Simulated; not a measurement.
**Work function of K(111): what the settings cost and change**

The cell holds 11 atoms: 11 K. Cell: a = 7.396 Å, b = 7.396 Å, c = 33.098 Å, α = 90.0°, β = 90.0°, γ = 60.0°. Vacuum lies along c.

| Item | Value |
| --- | --- |
| method | plane-wave DFT, PBE, built-in PAW (and 7 further levels or steps) |
| program | unnamed code |
| settings of one run | metal K, face 111, setting PBE, built-in PAW (420 eV) |
| cost | 10 runs, 20 min in all on 4 threads of Arm Neoverse N1, shared host (the runs of this entry) |
| notes | The program’s warnings: bands taken in and xc potential rough in thin density. The ladder’s slabs use the tabulated experimental lattice constant (two decimals; a low-temperature value for the alkali metals). |
| work function, PBE, built-in PAW (420 eV) | 2.206 eV |
| work function, LDA, built-in PAW (420 eV) | 2.335 eV |
| work function, RPBE, built-in PAW (420 eV) | 2.137 eV |
| work function, r2SCAN, built-in PAW (500 eV) | 2.161 eV |
| work function, LDA, norm-conserving (980 eV) | 2.335 eV |
| work function, PBE, all layers relaxed | 2.212 eV |

PBE on the default files gives 2.21 eV, and the settings tried spread the value from 2.14 to 2.34 eV. At one geometry LDA lies 0.13 eV above PBE.

[Hosts, paths, dates, database ids (printed as entryN), source tags and the programs' standing remarks are cut or masked in the printed files.]

[Maps of the electrostatic potential energy from the program leave out the sawtooth potential of an applied field or a dipole correction, so their vacuum need not be flat; planar profiles and work functions include it.]
